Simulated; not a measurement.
**How fast states decay through Y2IO2F**

Wanted: the relaxed cell of Y2IO2F, its band edges and its decay constants. It is built by putting I for part of the F in the YOF structure of space group P4/nmm, with the volume rescaled by atomic radii. The parent structure comes from the Materials Project.

Calculated with an electronic-structure code; PBEsol DFT, plane waves, PAW files, in the first sound run; inputs show where later runs differ.

This is a report of a sequence of runs, with most program output left out.

The structure was built from a prototype and need not be the compound's stable phase.

### 1. Starting point

It takes space group P-4m2 (No. 115, tetragonal). Conventional cell: a = 4.079 Å, b = 4.079 Å, c = 5.797 Å, α = 90.00°, β = 90.00°, γ = 90.00°. Y has 4 O at 2.38 Å and 2 F at 2.64 Å and 2 I at 2.64 Å nearest. Nearest to O lie 4 Y at 2.38 Å. Nearest to F lie 4 Y at 2.64 Å. Nearest to I lie 4 Y at 2.64 Å. It derives from YOF. I for part of the F in the YOF structure of space group P4/nmm. Farther neighbours and most contacts between anions are not listed.

### 2. Cell and atoms at rest

The substituted atoms don't fit the parent's cell, so cell and atoms relax together. A small smearing keeps the run stable in case the gap closes on the way.

Contents of input.yaml:

```yaml
crystal:
  lattice:
    - [4.0785916361, 0.0, 0.0]
    - [0.0, 4.0785916361, 0.0]
    - [0.0, 0.0, 5.7967478887]
  atoms:
    - { symbol: "Y", position: [0.5, 0.0, 0.71147552] }
    - { symbol: "Y", position: [0.0, 0.5, 0.28852448] }
    - { symbol: O, position: [0.0, 0.0, 0.5] }
    - { symbol: O, position: [0.5, 0.5, 0.5] }
    - { symbol: F, position: [0.5, 0.5, 0.0] }
    - { symbol: I, position: [0.0, 0.0, 0.0] }
kpoints:
  mp_grid: { grid: [6, 6, 4] }
scf:
  occupations: { method: gaussian, width: 0.03 }
hamiltonian:
  xc: pbesol
output:
  forces: true
  stress: true
relax:
  f_tol: 0.02
  max_steps: 60
  cell: {}
```

Command:

```console
$ dft run input.yaml --threads 2 --pin off --max-ram 4096MiB --backend cpu --events-out ev --progress --plain --runs-dir out
```

Run time: 44 s. Hardware: 2 threads of Arm Neoverse V2, shared host; peak memory 0.41 GiB.

Step by step:

```csv
step,energy less that of the first step (eV),largest force component (eV/Å),pressure (GPa),volume (Å³)
1,0.0000,7.1104,13.69,96.43
2,-2.1396,2.5026,6.23,100.19
3,-2.6595,0.1666,3.21,103.32
4,-2.6860,0.1129,-0.29,106.45
5,-2.6872,0.0103,0.02,106.26
6*,-2.7431,0.0094,0.79,106.26
7,-2.7448,0.0043,0.10,107.01
8,-2.7447,0.0062,0.00,107.12
9*,-2.7467,0.0063,0.00,107.12
```

Relaxation steps marked * repeat the geometry before them on a plane-wave basis chosen anew for their cell, so energy and pressure can jump there.

Forces are held to the 8 operations that the run works with; a distortion that breaks them can't arise in this run.

```csv
"conventional cell, symmetrised",before,after,change
a (Å),4.079,4.110,+0.8 %
b (Å),4.079,4.110,+0.8 %
c (Å),5.797,6.341,+9.4 %
volume (Å³/atom),16.07,17.85,+11.1 %
```

The atoms that moved most (Å, as changes of fractional coordinates times the final cell):

```csv
atom,dx,dy,dz,length
Y2,0.000,0.000,0.338,0.338
Y1,0.000,0.000,-0.338,0.338
```

The relaxed structure:

```
Y O F I
1.0
     4.11033    0.00000    0.00000
     0.00000    4.11033    0.00000
     0.00000    0.00000    6.34063
Y O F I
2 2 1 1
Cartesian
  2.0552 0.0000 4.1728
  0.0000 2.0552 2.1678
  0.0000 0.0000 3.1703
  2.0552 2.0552 3.1703
  2.0552 2.0552 0.0000
  0.0000 0.0000 0.0000
```

Numbers from this step:

```yaml
free_energy: -16954.3732 eV
fermi_energy: 10.42 eV
pressure: 0.004888 GPa
```

The largest force component on a free atom ends at 0.0063 eV/Å.

### 3. The bulk crystal and its band edges

The energy window and the wavevectors of the next steps follow from the band edges, so these are searched first, off the mesh as well.

Contents of input.yaml:

```yaml
crystal:
  lattice:
    - [4.110330666, 0.0, 0.0]
    - [0.0, 4.110330666, 0.0]
    - [0.0, 0.0, 6.3406338347]
  atoms:
    - { symbol: "Y", position: [0.5, 0.0, 0.6581096392] }
    - { symbol: "Y", position: [0.0, 0.5, 0.3418903608] }
    - { symbol: O, position: [0.0, 0.0, 0.5] }
    - { symbol: O, position: [0.5, 0.5, 0.5] }
    - { symbol: F, position: [0.5, 0.5, 0.0] }
    - { symbol: I, position: [0.0, 0.0, 0.0] }
kpoints:
  mp_grid: { grid: [6, 6, 4] }
  band_path: { path: [VBM, CBM], npoints: 30 }
scf:
  occupations: { method: fixed }
hamiltonian:
  xc: pbesol
output:
  eigenvalues: true
  write_potential: true
  write_density: true
  volumetric_format: npy
```

Elapsed: 28 s, on 2 threads; peak memory 0.38 GiB.

Numbers from this step:

```
Fermi energy        : 9.087 eV
gap on the k-mesh   : 2.672 eV
gap on path         : 2.672 eV, by band count; negative where bands overlap
direct gap on path  : 2.703 eV
edge places on path : 0, 1.081 1/A along the path
```

Electronic bands along the path, in eV, zero at the Fermi level (highest filled level under fixed occupations); v1 is the highest filled band, c1 the lowest empty one:

```csv
point,v4,v3,v2,v1,c1,c2,c3,c4
VBM,-2.30,-2.02,0.00,0.00,3.17,3.70,4.27,4.95
halfway,-2.27,-2.19,-1.74,-0.13,3.03,3.39,4.65,4.83
CBM,-2.59,-2.57,-0.03,-0.03,2.67,2.67,3.72,4.55
```

The searched edges give 2.67 eV, as on the mesh.

### 4. Decaying states in the gap, plane (110), k-mesh 4×8×8

This step: PBEsol DFT, plane waves, PAW files; complex bands by layer matching along the plane's normal.

The same crystal is laid in a cell whose first two vectors span the (110) plane (indices of the standard conventional cell, whose axes can be ordered otherwise than in the bulk input). At fixed energy and wavevector in the plane the solver finds all kz, real and complex. A few wavevectors are listed, (0, 0) and (-0.5, 0) in units of the plane's reciprocal vectors; the slowest state needn't be among them.

Contents of input.yaml:

```yaml
crystal:
  lattice:
    - [6.340633835, 0.0, 0.0]
    - [0.0, 5.812885374, 0.0]
    - [0.0, 2.906442687, 2.906442687]
  atoms:
    - { symbol: "Y", position: [0.6581096392, 0.0, 0.5] }
    - { symbol: "Y", position: [0.3418903608, 0.5, 0.5] }
    - { symbol: O, position: [0.5, 0.0, 0.0] }
    - { symbol: O, position: [0.5, 0.5, 0.0] }
    - { symbol: F, position: [0.0, 0.5, 0.0] }
    - { symbol: I, position: [0.0, 0.0, 0.0] }
kpoints:
  mp_grid: { grid: [4, 8, 8] }
scf:
  occupations: { method: fixed }
hamiltonian:
  xc: pbesol
output:
  eigenvalues: true
  transmission:
    leads: [[0, 0]]
    kpoints: [[0.0, 0.0], [-0.5, 0.0]]
    e_range: [-1.0, 3.67]
    de: 0.12
```

It took 64 s on 2 threads; peak memory 0.98 GiB; 2.1 min of CPU time.

Numbers from this step:

```
free energy                                               : -16954.3734 eV
Fermi energy                                              : 9.086 eV
level to which the leads are filled                       : 1.336 eV from the Fermi level
decay constant at the filling level, zone centre          : 0.2426 Å⁻¹
decay constant at the filling level, slowest listed point : 0.2426 Å⁻¹
```

K parallel (0, 0); values up to 1.5 1/Å, a degenerate pair printed once or twice; energies at which all values exceed this have no row. Table of Im kz of the slowest decaying states by energy, zero at the highest filled level on the SCF mesh:

```csv
energy (eV),decay 1 (Å⁻¹),decay 2 (Å⁻¹),decay 3 (Å⁻¹),decay 4 (Å⁻¹)
-1.00,0.402,0.463,0.568,0.598
-0.64,0.406,0.427,0.493,0.521
-0.40,0.405,0.439,0.497,0.539
-0.04,0.0495,0.159,0.451,0.463
0.32,0.153,0.173,0.346,0.458
0.68,0.201,0.240,0.389,0.459
0.92,0.222,0.270,0.401,0.457
1.28,0.243,0.303,0.405,0.450
1.64,0.253,0.323,0.398,0.436
1.88,0.255,0.332,0.387,0.423
2.24,0.247,0.340,0.362,0.392
2.60,0.225,0.322,0.330,0.338
2.96,0.161,0.203,0.247,0.260
3.20,0.171,0.180,0.193,0.367
3.56,0.0953,0.300,0.470,0.584
```

K parallel (-0.5, 0); values up to 1.5 1/Å, a degenerate pair printed once or twice; energies at which all values exceed this have no row. Table of Im kz of the slowest decaying states by energy, zero at the highest filled level on the SCF mesh:

```csv
energy (eV),decay 1 (Å⁻¹),decay 2 (Å⁻¹),decay 3 (Å⁻¹),decay 4 (Å⁻¹)
-1.00,0.473,0.484,0.560,0.706
-0.76,0.492,0.504,0.594,0.662
-0.52,0.508,0.517,0.526,0.622
-0.28,0.358,0.521,0.525,0.645
-0.04,0.528,0.532,0.663,0.719
0.20,0.118,0.147,0.282,0.521
0.32,0.147,0.179,0.324,0.524
0.56,0.190,0.224,0.369,0.517
0.80,0.222,0.257,0.393,0.508
1.04,0.247,0.281,0.406,0.495
1.28,0.267,0.299,0.412,0.479
1.52,0.283,0.311,0.413,0.461
1.76,0.296,0.319,0.410,0.438
2.00,0.306,0.322,0.400,0.413
2.24,0.313,0.321,0.362,0.375
2.36,0.309,0.316,0.320,0.356
2.60,0.150,0.246,0.310,0.320
2.84,0.246,0.259,0.321,0.339
3.08,0.136,0.242,0.302,0.319
3.32,0.202,0.250,0.314,0.500
3.56,0.0745,0.134,0.159,0.304
```

At the listed wavevectors the last open channel is at -0.04 eV and the next at +2.72 eV on the grid. At +1.28 eV, the grid energy nearest the filling level (the middle of the gap on the SCF mesh), the slowest state at the listed wavevectors decays with κ = 0.243 Å⁻¹, its amplitude falling by e over 4.1 Å. Through 1 nm of this crystal that state's transmission falls by exp(−2 × 0.243 Å⁻¹ × 10 Å) = 0.0078.

### 5. Complex bands, plane (001), k-mesh 6×6×4

The same for the (001) plane, at (0, 0), (-0.5, -0.5) and (0.5, 0), to see how the decay depends on direction.

Contents of input.yaml:

```yaml
crystal:
  lattice:
    - [4.110330666, 0.0, 0.0]
    - [0.0, 4.110330666, 0.0]
    - [0.0, 0.0, 6.340633835]
  atoms:
    - { symbol: "Y", position: [0.5, 0.0, 0.6581096392] }
    - { symbol: "Y", position: [0.0, 0.5, 0.3418903608] }
    - { symbol: O, position: [0.0, 0.0, 0.5] }
    - { symbol: O, position: [0.5, 0.5, 0.5] }
    - { symbol: F, position: [0.5, 0.5, 0.0] }
    - { symbol: I, position: [0.0, 0.0, 0.0] }
kpoints:
  mp_grid: { grid: [6, 6, 4] }
scf:
  occupations: { method: fixed }
hamiltonian:
  xc: pbesol
output:
  eigenvalues: true
  transmission:
    leads: [[0, 0]]
    kpoints: [[0.0, 0.0], [-0.5, -0.5], [0.5, 0.0]]
    e_range: [-1.0, 3.67]
    de: 0.09
```

The job ended after 31 s (2 threads; peak memory 0.5 GiB).

This step gave:

| Item | Value |
| --- | --- |
| free energy | -16954.3732 eV |
| Fermi energy | 9.087 eV |
| decay constant at the filling level, zone centre | 0.2766 Å⁻¹ |
| decay constant at the filling level, slowest listed point | 0.2766 Å⁻¹ |

K parallel (0, 0); values up to 1.5 1/Å, a degenerate pair printed once or twice; energies at which all values exceed this have no row. Im kz of the slowest decaying states against energy, zero at the highest filled level on the SCF mesh:

```csv
energy (eV),decay 1 (Å⁻¹),decay 2 (Å⁻¹),decay 3 (Å⁻¹),decay 4 (Å⁻¹)
-1.0000,0.420,0.658,0.761,1.00
-0.7300,0.122,0.442,0.590,0.811
-0.4600,0.178,0.458,0.500,0.849
-0.2800,0.203,0.405,0.467,0.870
-0.0100,0.229,0.476,0.895,0.919
0.2600,0.248,0.424,0.482,0.894
0.5300,0.261,0.485,0.520,0.868
0.7100,0.268,0.485,0.559,0.850
0.9800,0.274,0.482,0.603,0.822
1.2500,0.276,0.476,0.635,0.793
1.5200,0.276,0.467,0.660,0.762
1.7900,0.272,0.453,0.682,0.729
1.9700,0.267,0.443,0.695,0.706
2.2400,0.257,0.423,0.668,0.714
2.5100,0.243,0.400,0.625,0.713
2.7800,0.222,0.372,0.493,0.590
2.9600,0.204,0.354,0.412,0.458
3.2300,0.170,0.285,0.291,0.642
3.5000,0.0492,0.251,0.478,0.626
```

K parallel (-0.5, -0.5); values up to 1.5 1/Å, a degenerate pair printed once or twice; energies at which all values exceed this have no row. Im kz of the slowest decaying states against energy, zero at the highest filled level on the SCF mesh:

```csv
energy (eV),decay 1 (Å⁻¹),decay 2 (Å⁻¹),decay 3 (Å⁻¹),decay 4 (Å⁻¹)
-1.00,0.223,0.484,0.762,0.832
-0.73,0.278,0.520,0.764,0.810
-0.55,0.307,0.539,0.705,0.843
-0.28,0.342,0.563,0.577,0.892
-0.10,0.361,0.390,0.576,0.921
-0.01,0.370,0.582,0.934,1.03
0.17,0.385,0.541,0.592,0.952
0.35,0.399,0.600,0.719,0.843
0.62,0.417,0.610,0.790,1.01
0.80,0.427,0.614,0.787,1.02
1.07,0.440,0.617,0.776,1.04
1.34,0.451,0.618,0.700,0.700
1.52,0.456,0.603,0.616,0.881
1.79,0.462,0.507,0.609,0.923
1.97,0.447,0.465,0.602,0.938
2.24,0.349,0.467,0.586,0.951
2.42,0.268,0.467,0.571,0.956
2.69,0.464,0.538,0.958,1.08
2.87,0.460,0.507,0.957,1.08
3.14,0.00637,0.00639,0.434,0.450
3.32,0.141,0.141,0.353,0.440
3.59,0.190,0.416,0.941,0.998
```

K parallel (0.5, 0); values up to 1.5 1/Å, a degenerate pair printed once or twice; energies at which all values exceed this have no row. The Im kz of the slowest decaying states by energy, zero at the highest filled level on the SCF mesh:

```csv
energy (eV),decay 1 (Å⁻¹),decay 2 (Å⁻¹),decay 3 (Å⁻¹),decay 4 (Å⁻¹)
-1.00,0.178,0.201,0.473,0.724
-0.73,0.228,0.328,0.503,0.750
-0.55,0.252,0.374,0.519,0.765
-0.28,0.281,0.422,0.540,0.783
-0.10,0.296,0.445,0.552,0.792
-0.01,0.303,0.454,0.557,0.797
0.17,0.315,0.471,0.566,0.804
0.35,0.326,0.484,0.574,0.810
0.62,0.338,0.498,0.584,0.766
0.80,0.344,0.505,0.589,0.733
1.07,0.352,0.512,0.595,0.689
1.34,0.356,0.515,0.600,0.647
1.52,0.358,0.515,0.601,0.619
1.79,0.358,0.512,0.575,0.602
1.97,0.356,0.508,0.544,0.602
2.24,0.351,0.494,0.499,0.600
2.42,0.346,0.457,0.491,0.597
2.69,0.334,0.392,0.475,0.592
2.87,0.322,0.338,0.461,0.588
3.14,0.225,0.296,0.435,0.581
3.32,0.0597,0.268,0.413,0.575
3.59,0.175,0.367,0.565,0.596
```

At the listed wavevectors the last open channel is at -0.01 eV and the next at +2.69 eV on the grid. At +1.34 eV, the grid energy nearest the filling level (the middle of the gap on the SCF mesh), the slowest state at the listed wavevectors decays with κ = 0.277 Å⁻¹, its amplitude falling by e over 3.6 Å; the first such run, plane (110), gave 0.243 Å⁻¹.

### 6. Band edges at another level, cutoff 500 eV

This step: r2SCAN DFT, plane waves, PAW files.

The edges again with r2SCAN, at the same atoms. Against that run the cutoff is 500 eV against 420.

Changes to input.yaml since step 5:

```diff
@@ -4,3 +4,3 @@
     - [0.0, 4.110330666, 0.0]
-    - [0.0, 0.0, 6.340633835]
+    - [0.0, 0.0, 6.3406338347]
   atoms:
@@ -14,2 +14,3 @@
   mp_grid: { grid: [6, 6, 4] }
+  band_path: { path: [VBM, CBM], npoints: 30 }
 scf:
@@ -17,9 +18,4 @@
 hamiltonian:
-  xc: pbesol
+  xc: r2scan
 output:
   eigenvalues: true
-  transmission:
-    leads: [[0, 0]]
-    kpoints: [[0.0, 0.0], [-0.5, -0.5], [0.5, 0.0]]
-    e_range: [-1.0, 3.67]
-    de: 0.09
```

It took 49 s on 2 threads; peak memory 0.54 GiB.

This step gave:

```yaml
free_energy: -17205.2420 eV
fermi_energy: 8.920 eV
gap_on_the_k_mesh: 3.180 eV
gap_on_path: 3.180 eV, by band count; negative where bands overlap
direct_gap_on_path: 3.227 eV
edge_places_on_path: 0, 1.425 1/A along the path
```

The electronic bands at the labelled points (eV, zero at the Fermi level (highest filled level under fixed occupations); v1 is the highest filled band, c1 the lowest empty one):

```csv
point,v4,v3,v2,v1,c1,c2,c3,c4
VBM,-2.35,-2.06,0.00,0.00,3.80,4.28,4.84,5.59
halfway,-2.24,-1.88,-1.27,-0.13,4.07,4.47,4.90,5.29
CBM,-2.63,-2.58,-0.08,-0.05,3.18,3.19,4.35,5.16
```

The searched edges give 3.18 eV, as on the mesh.

For the gap on the k-mesh, step 3 gave 2.67 eV; this run, with r2SCAN and cutoff 500 eV, gives 3.18 eV.

### 7. Complex bands at another level, cutoff 500 eV

This step: r2SCAN DFT, plane waves, PAW files; complex bands by layer matching along the plane's normal.

The complex bands at that level, over its own gap, at (0, 0) and (-0.5, 0).

Contents of input.yaml:

```yaml
crystal:
  lattice:
    - [6.340633835, 0.0, 0.0]
    - [0.0, 5.812885374, 0.0]
    - [0.0, 2.906442687, 2.906442687]
  atoms:
    - { symbol: "Y", position: [0.6581096392, 0.0, 0.5] }
    - { symbol: "Y", position: [0.3418903608, 0.5, 0.5] }
    - { symbol: O, position: [0.5, 0.0, 0.0] }
    - { symbol: O, position: [0.5, 0.5, 0.0] }
    - { symbol: F, position: [0.0, 0.5, 0.0] }
    - { symbol: I, position: [0.0, 0.0, 0.0] }
kpoints:
  mp_grid: { grid: [4, 8, 8] }
scf:
  occupations: { method: fixed }
hamiltonian:
  xc: r2scan
output:
  eigenvalues: true
  transmission:
    leads: [[0, 0]]
    kpoints: [[0.0, 0.0], [-0.5, 0.0]]
    e_range: [-1.0, 4.18]
    de: 0.13
```

The job ended after 1.8 min (2 threads; peak memory 1.4 GiB).

Numbers from this step:

```
free energy                                               : -17205.2421 eV
level to which the leads are filled                       : 1.590 eV from the Fermi level
decay constant at the filling level, zone centre          : 0.2759 Å⁻¹
decay constant at the filling level, slowest listed point : 0.2759 Å⁻¹
```

K parallel (0, 0); values up to 1.5 1/Å, a degenerate pair printed once or twice; energies at which all values exceed this have no row. The Im kz of the slowest decaying states by energy, zero at the highest filled level on the SCF mesh:

```csv
energy (eV),decay 1 (Å⁻¹),decay 2 (Å⁻¹),decay 3 (Å⁻¹),decay 4 (Å⁻¹)
-1.00,0.420,0.483,0.582,0.604
-0.74,0.338,0.440,0.510,0.565
-0.48,0.456,0.459,0.505,0.521
-0.22,0.259,0.468,0.517,0.603
0.04,0.0755,0.0903,0.258,0.347
0.30,0.156,0.174,0.358,0.484
0.56,0.196,0.228,0.399,0.488
0.82,0.225,0.267,0.420,0.490
1.08,0.247,0.297,0.431,0.490
1.34,0.264,0.320,0.436,0.487
1.60,0.276,0.337,0.435,0.482
1.73,0.280,0.344,0.433,0.478
1.99,0.286,0.356,0.425,0.469
2.25,0.288,0.364,0.414,0.457
2.51,0.286,0.369,0.398,0.440
2.77,0.279,0.374,0.376,0.416
3.03,0.265,0.348,0.367,0.385
3.29,0.241,0.298,0.310,0.339
3.55,0.185,0.185,0.248,0.258
3.81,0.174,0.194,0.219,0.381
4.07,0.125,0.152,0.336,0.479
```

(Continued in part 2 of 2.)

[Logs are printed without paths, hosts, clocks, repeated set-up lines and the standing remarks that a program may print on its own settings, such as how far it seeks lower states.]

[Hosts, paths, dates, database ids (printed as entryN), source tags and the programs' standing remarks are cut or masked in the printed files.]
